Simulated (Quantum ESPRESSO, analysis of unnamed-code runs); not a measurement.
# N_C in C (Fd-3m): configuration coordinates (+1/0) (Quantum ESPRESSO), part 2 of 2

How strongly does a change of charge (+1/0) at N_C couple to the lattice of C (Fd-3m)? Model: a cell of 64 host atoms with 1 C taken out and 1 N put in.

Quantum ESPRESSO 7.5; Quantum ESPRESSO plane-wave DFT, LDA-PW92, PseudoDojo 0.4.1 SR LDA standard potentials; two charge states of a defect supercell and the line between their minima.

So far: The starting structure; Relaxation at charge +1.

## Step 3: Relaxation at charge 0

Level of this step: Quantum ESPRESSO plane-wave DFT, LDA-PW92, PseudoDojo 0.4.1 SR LDA standard potentials; relaxation of all atoms of a defect supercell at fixed charge in a uniform background (Quantum ESPRESSO).

The state with one electron more starts from the ideal cell with other random displacements.

File pw.in:

```
&CONTROL
  calculation = 'relax'
  prefix = 'pwscf'
  outdir = './tmp'
  pseudo_dir = './pseudo'
  tprnfor = .true.
  disk_io = 'low'
  nstep = 90
  forc_conv_thr = 0.00047
  etot_conv_thr = 0.0001
/
&SYSTEM
  ibrav = 0
  nat = 64
  ntyp = 2
  ecutwfc = 84
  nbnd = 137
  occupations = 'smearing'
  smearing = 'fd'
  degauss = 0.00073499
  nspin = 2
  starting_magnetization(1) = 0.125
  starting_magnetization(2) = 0.1
  tot_magnetization = 1
  nosym = .true.
/
&ELECTRONS
  conv_thr = 6d-08
  electron_maxstep = 100
  mixing_beta = 0.3
/
&IONS
  ion_dynamics = 'bfgs'
/
ATOMIC_SPECIES
C     12.0110 C.upf
N     14.0070 N.upf
CELL_PARAMETERS angstrom
   7.0740211746    0.0000000000    0.0000000000
   0.0000000000    7.0740211746    0.0000000000
   0.0000000000    0.0000000000    7.0740211746
ATOMIC_POSITIONS crystal
C      0.0020492880   -0.0002983630    0.0011490293
C      0.0016569990    0.2517624724    0.2519537335
[... 13 atom lines left out ...]
C      0.3748102466    0.3749702509    0.6219256584
[... 6 atom lines left out ...]
C      0.3751017793    0.6248866378    0.3750814252
[... 4 atom lines left out ...]
C      0.2530966972    0.7490170009    0.5016363843
[... 9 atom lines left out ...]
C      0.6237714370    0.3736535272    0.3783984313
[... 18 atom lines left out ...]
N      0.5010676831    0.5039670699    0.5012552386
[... 3 atom lines left out ...]
C      0.6242125797    0.6235607797    0.6263503792
[... 2 atom lines left out ...]
C      0.8725582788    0.8752467237    0.6225595630
K_POINTS gamma
```

Command:

```sh
> OMP_NUM_THREADS=1 mpirun -n 4 pw.x -in pw.in > pw.out
```

The program printed:

```text
[shortened: banners, details of potentials and solvers, and blank lines are left out]
[banner, memory and clock lines left out]
     gamma-point specific algorithms are used
     bravais-lattice index     =            0
     lattice parameter (alat)  =      13.3680  a.u.
     unit-cell volume          =    2388.8873 (a.u.)^3
     number of atoms/cell      =           64
     number of atomic types    =            2
     number of electrons       =       257.00 (up: 129.00, down: 128.00)
     number of Kohn-Sham states=          137
     kinetic-energy cutoff     =      84.0000  Ry
     charge density cutoff     =     336.0000  Ry
     scf convergence threshold =      6.0E-08
     mixing beta               =       0.3000
     number of iterations used =            8  plain     mixing
     energy convergence thresh.=      1.0E-04
     force convergence thresh. =      4.7E-04
     Exchange-correlation= SLA  PW   NOGX NOGC
                           (   1   4   0   0   0   0   0)
     nstep                     =           90
     crystal axes: (cart. coord. in units of alat)
               a(1) = (   1.000000   0.000000   0.000000 )
               a(2) = (   0.000000   1.000000   0.000000 )
               a(3) = (   0.000000   0.000000   1.000000 )
     PseudoPot. # 1 for C  read from file:
     C.upf
     Pseudo is Norm-conserving + core correction, Zval =  4.0
     PseudoPot. # 2 for N  read from file:
     N.upf
     Pseudo is Norm-conserving + core correction, Zval =  5.0
     atomic species   valence    mass     pseudopotential
     C                 4.00    12.01100     C ( 1.00)
     N                 5.00    14.00700     N ( 1.00)
[...]
number of bfgs steps    =   6
     energy             old  =    -780.0916721432 Ry
     energy             new  =    -780.0917052513 Ry
     CASE: energy            _new < energy            _old
     new trust radius        =       0.0018683931 bohr
[...]
ATOMIC_POSITIONS (crystal)
C                0.0000356339       -0.0002674767       -0.0001061164
[...]
Self-consistent Calculation
     iteration #  1     ecut=    84.00 Ry     beta= 0.30
     total energy              =    -780.09171441 Ry
     estimated scf accuracy    <       0.00000440 Ry
     total magnetization       =     1.00 Bohr mag/cell
[...]
iteration #  7     ecut=    84.00 Ry     beta= 0.30
[...]
k = 0.0000 0.0000 0.0000 ( 15552 PWs)   bands (ev):
    -8.3420  -6.7564  -5.8095  -5.8081  -5.8072  -5.7130  -5.7126  -4.4776
[...]
k = 0.0000 0.0000 0.0000 ( 15552 PWs)   bands (ev):
    -8.2887  -6.6726  -5.7787  -5.7783  -5.7781  -5.6979  -5.6975  -4.4348
[...]
the spin up/dw Fermi energies are    17.2466   15.1409 ev
!    total energy              =    -780.09171449 Ry
     estimated scf accuracy    <          1.3E-10 Ry
[...]
total magnetization       =     1.00 Bohr mag/cell
     absolute magnetization    =     1.06 Bohr mag/cell
     convergence has been achieved in   7 iterations
     Forces acting on atoms (cartesian axes, Ry/au):
     atom    1 type  1   force =     0.00000341    0.00007137    0.00000126
[...]
Total force =     0.001614     Total SCF correction =     0.000020
[...]
bfgs converged in   8 scf cycles and   7 bfgs steps
[...]
End of BFGS Geometry Optimization
     Final energy             =    -780.0917144945 Ry
[...]
ATOMIC_POSITIONS (crystal)
C                0.0000356339       -0.0002674767       -0.0001061164
```

Relaxation path:

```
step  energy less that of the first step (eV)
   0                                   0.0000
   1                                  -1.0383
   2                                  -1.1860
   3                                  -1.2016
   4                                  -1.2073
   5                                  -1.2087
   6                                  -1.2091
   7                                  -1.2093
```

The atoms that moved most (Å):

```
atom      dx      dy      dz  length
 C38   0.042  -0.024  -0.056   0.074
 C16  -0.025  -0.025   0.049   0.060
 C20   0.030   0.047   0.008   0.056
 C23  -0.027   0.027  -0.025   0.046
 C61   0.027   0.033   0.015   0.046
  C5  -0.028  -0.024   0.016   0.040
 C46   0.014  -0.008  -0.037   0.040
 C15  -0.032   0.019  -0.014   0.040
```

Levels next to the filling edge at the end (bands from 1, the run's own zero):

```
spin  band  energy (eV)  filled by count
  up   125       10.769              yes
  up   126       13.547              yes
  up   127       13.548              yes
  up   128       13.551              yes
  up   129       16.996              yes
  up   130       17.837               no
  up   131       17.892               no
  up   132       17.908               no
  up   133       18.151               no
  up   134       18.151               no
down   124       10.782              yes
down   125       10.784              yes
down   126       13.567              yes
down   127       13.568              yes
down   128       13.571              yes
down   129       17.136               no
down   130       17.899               no
down   131       17.947               no
down   132       17.961               no
down   133       18.170               no
```

First to last step the energy falls by 1.209 eV; the largest move, 0.07 Å, is that of C38.

## Step 4: Single points along the line

The straight line between the two minima reduces the change of structure to one coordinate; points past both ends test how harmonic the wells are.

R(λ) = R₀ + λ (R₁ − R₀), centre of mass held: λ = 0 is the minimum of charge 0, λ = 1 that of charge +1. One of the runs, charge +1 at λ = 0:

File pw.in:

```
&CONTROL
  calculation = 'scf'
  prefix = 'pwscf'
  outdir = './tmp'
  pseudo_dir = './pseudo'
  tprnfor = .true.
  disk_io = 'low'
/
&SYSTEM
  ibrav = 0
  nat = 64
  ntyp = 2
  ecutwfc = 84
  nbnd = 136
  occupations = 'smearing'
  smearing = 'fd'
  degauss = 0.00073499
  tot_charge = 1
  nosym = .true.
/
&ELECTRONS
  conv_thr = 6d-08
  electron_maxstep = 100
  mixing_beta = 0.5
  startingpot = 'file'
  startingwfc = 'file'
/
ATOMIC_SPECIES
C     12.0110 C.upf
N     14.0070 N.upf
CELL_PARAMETERS angstrom
   7.0740211746    0.0000000000    0.0000000000
   0.0000000000    7.0740211746    0.0000000000
   0.0000000000    0.0000000000    7.0740211746
ATOMIC_POSITIONS crystal
C      0.0000356339   -0.0002674767   -0.0001061164
C      0.0001066008    0.2497679198    0.2499060640
[... 13 atom lines left out ...]
C      0.3712621243    0.3714576705    0.6288543304
[... 6 atom lines left out ...]
C      0.3712230263    0.6287283869    0.3715824959
[... 14 atom lines left out ...]
C      0.6297123819    0.3702468344    0.3704398253
[... 18 atom lines left out ...]
N      0.4996622789    0.5003627084    0.5005617951
[... 2 atom lines left out ...]
C      0.7493205932    0.7491147435    0.4994394702
C      0.6280940825    0.6282748873    0.6284642161
[... 2 atom lines left out ...]
C      0.8749970696    0.8747426332    0.6251126369
K_POINTS gamma
```

The program printed:

```text
[shortened: banners, details of potentials and solvers, and blank lines are left out]
[banner, memory and clock lines left out]
     gamma-point specific algorithms are used
     bravais-lattice index     =            0
     lattice parameter (alat)  =      13.3680  a.u.
     unit-cell volume          =    2388.8873 (a.u.)^3
     number of atoms/cell      =           64
     number of atomic types    =            2
     number of electrons       =       256.00
     number of Kohn-Sham states=          136
     kinetic-energy cutoff     =      84.0000  Ry
     charge density cutoff     =     336.0000  Ry
     scf convergence threshold =      6.0E-08
     mixing beta               =       0.5000
     number of iterations used =            8  plain     mixing
     Exchange-correlation= SLA  PW   NOGX NOGC
                           (   1   4   0   0   0   0   0)
     crystal axes: (cart. coord. in units of alat)
               a(1) = (   1.000000   0.000000   0.000000 )
[...]
The initial density is read from file :
     ./tmp/pwscf.save/charge-density
     Self-consistent Calculation
     iteration #  1     ecut=    84.00 Ry     beta= 0.50
     total energy              =    -781.23591375 Ry
     estimated scf accuracy    <       0.32129045 Ry
     iteration #  2     ecut=    84.00 Ry     beta= 0.50
[...]
total energy              =    -781.33646097 Ry
     estimated scf accuracy    <       0.00000010 Ry
     iteration #  9     ecut=    84.00 Ry     beta= 0.50
[...]
k = 0.0000 0.0000 0.0000 ( 15552 PWs)   bands (ev):
    -8.4673  -6.9105  -5.8128  -5.8037  -5.8010  -5.6566  -5.6562  -4.4702
[...]
the Fermi energy is    15.1489 ev
!    total energy              =    -781.33646099 Ry
     estimated scf accuracy    <          8.3E-09 Ry
[...]
convergence has been achieved in   9 iterations
     Forces acting on atoms (cartesian axes, Ry/au):
     atom    1 type  1   force =     0.00002650    0.00002302   -0.00004881
[...]
Total force =     0.138014     Total SCF correction =     0.000146
```

Energies over each state's relaxed minimum (eV):

```
   λ  Q (amu½ Å)  charge +1  charge 0
-0.5      -0.149     0.3194    0.0319
   0       0.000     0.1444    0.0000
0.33       0.098     0.0655    0.0138
0.67       0.199     0.0161    0.0579
   1       0.298     0.0000    0.1303
 1.5       0.447     0.0381    0.2976
```

## Step 5: Configuration-coordinate diagram

Each curve is fitted by a parabola E = ½ Ω² Q² through its minimum; S = relaxation energy / ħΩ.

ΔQ = 0.298 amu½ Å, ΔR = 0.086 Å, modal mass 12.0 amu.

```
    state  ħΩ (meV)  relaxation energy (eV)     S  largest miss (meV)
charge +1     116.0                   0.144  1.24                 2.4
 charge 0     111.5                   0.130  1.17                 1.5
```

## Step 6: Outcome

| Quantity | Value |
| --- | --- |
| ΔQ | 0.30 amu½ Å |
| relaxation energy of charge plus 1 | 0.14 eV |
| relaxation energy of charge 0 | 0.13 eV |
| Huang–Rhys factor of charge 0 | 1.2 |

What this shows: The change of charge moves the atoms by ΔQ = 0.30 amu½ Å, and the cell's lattice takes up 0.14 eV (charge +1) and 0.13 eV (charge 0). From the minimum of charge 0 to that of charge +1 the largest moves are 0.04 to 0.05 Å, by 3 C atoms, 1.6 Å from the defect's centre. These are differences at fixed charge from uncorrected cell energies; ions beyond the cell can't answer, so in an ionic host they are too small. No level is placed here, since that needs the host's edges and a correction. Limits: one start from small random displacements, which can miss a deeper distorted minimum; one cell of 64 atoms at the zone centre, images 7.1 Å apart; that one point can miss the host's band edges, so a level near an edge may be bound by the sampling alone; LDA-PW92 makes the gap too small and tends to spread out bound carriers.

[Logs are printed without paths, hosts, clocks, repeated set-up lines and the standing remarks that a program may print on its own settings, such as how far it seeks lower states.]

[Hosts, paths, dates, database ids (printed as entryN), source tags and the programs' standing remarks are cut or masked in the printed files.]
